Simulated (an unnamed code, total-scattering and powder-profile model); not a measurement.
# Mn4P: G(r) from the structure

Space group R-3m (no. 166), a = 2.5572 Å, c = 28.7151 Å.

```
site  atom    x    y       z
  6c    Mn  2/3  1/3  0.7305
  6c    Mn    0    0  0.7982
  3a     P    0    0       0
```

The structure is made up (other elements in a known structure type) and was relaxed with DFT (PBE) in that symmetry; it need not be stable.

Simulated PDF in the usual small-box form: Gaussian pair peaks weighted by bi bj/⟨b⟩² (atomic numbers for X-rays), the baseline −4πρ₀r, resolution damping and a Fourier cut at Qmax. Settings: neutron weights, Uiso Mn 0.0047, P 0.005 Å², Qmax 40 Å⁻¹, Qdamp 0.005 Å⁻¹, Qbroad 0.017 Å⁻¹, δ₂ 2 Å², r up to 8.0 Å.

Predict G(r) up to 8 Å.

| maximum (Å) | G (Å⁻²) | heaviest pairs near it |
| --- | --- | --- |
| 2.54 | 59.5 | Mn–Mn 2.443 to 2.557 Å, 10.5 per Mn on average; Mn–P 2.353 Å, 1.5 per Mn on average (negative weight); P–P 2.557 Å, 6 per P on average |
| 3.60 | 3.8 | Mn–P 3.475 Å, 1.5 per Mn on average (negative weight); Mn–Mn 3.537 to 3.575 Å, 4.5 per Mn on average |

Weights bi bj/⟨b⟩² an atom pair: Mn–Mn 3.63, Mn–P -4.99, P–P 6.86.

Pairs of Mn with the other elements have negative weight and lower G where they fall.

Maxima of clear prominence from the shortest distance on, r in Å (G in Å⁻²): 2.54 (59.5), 3.60 (3.8), 4.43 (30.9), 5.10 (16.9), 5.66 (3.3), 6.15 (1.0), 6.76 (31.5), 7.12 (0.8), 7.63 (14.3).

r in Å, G in Å⁻²: 0.90 -1.1, 1.00 -1.2, 1.10 -1.3, 1.20 -1.4, 1.30 -1.5, 1.40 -1.6, 1.50 -1.8, 1.60 -1.8, 1.70 -2.0, 1.80 -2.1, 1.90 -2.2, 2.00 -2.4, 2.10 -2.6, 2.20 -6.3, 2.30 -19.1, 2.40 2.9, 2.50 53.6, 2.60 45.9, 2.70 7.9, 2.80 -2.6, 2.90 -3.4, 3.00 -3.5, 3.10 -3.6, 3.20 -3.9, 3.30 -5.8, 3.40 -10.5, 3.50 -4.8, 3.60 3.8, 3.70 -0.8, 3.80 -3.1, 3.90 -3.4, 4.00 -10.7, 4.10 -12.9, 4.20 -5.6, 4.30 5.8, 4.40 29.1, 4.50 20.8, 4.60 1.3, 4.70 -7.2, 4.80 -11.2, 4.90 -2.5, 5.00 9.6, 5.10 16.9, 5.20 9.0, 5.30 -3.9, 5.40 -14.8, 5.50 -10.8, 5.60 0.9, 5.70 2.6, 5.80 -3.6, 5.90 -6.3, 6.00 -4.8, 6.10 -0.2, 6.20 -1.2, 6.30 -12.8, 6.40 -14.2, 6.50 -12.1, 6.60 -1.8, 6.70 23.9, 6.80 28.5, 6.90 5.4, 7.00 -5.4, 7.10 0.2, 7.20 -4.9, 7.30 -15.3, 7.40 -12.8, 7.50 -1.5, 7.60 13.3, 7.70 8.5, 7.80 -5.4, 7.90 -13.3, 8.00 -10.1

Partial contributions at the maxima (each with its share of the baseline):

```csv
r (Å),Mn-Mn,Mn-P,P-P
2.50,42.0,0.2,11.4
3.60,4.1,0.9,-1.1
4.40,30.5,-7.4,6.0
5.10,2.6,9.3,5.0
5.70,9.5,-5.1,-1.8
6.10,-3.2,4.9,-1.9
6.80,17.5,3.8,7.1
7.10,-4.2,6.6,-2.2
7.60,15.1,-2.8,0.9
```

Measured cost: 6.6 min on 4 threads of Arm Neoverse V1, shared host (unnamed code, cell relaxation, PBE, spin-polarised, Mn4P, 5 atoms, k-mesh 11×11×11, cutoff 420 eV).

[Logs are printed without paths, hosts, clocks, repeated set-up lines and the standing remarks that a program may print on its own settings, such as how far it seeks lower states.]

[A formula made up here can match a known compound.]
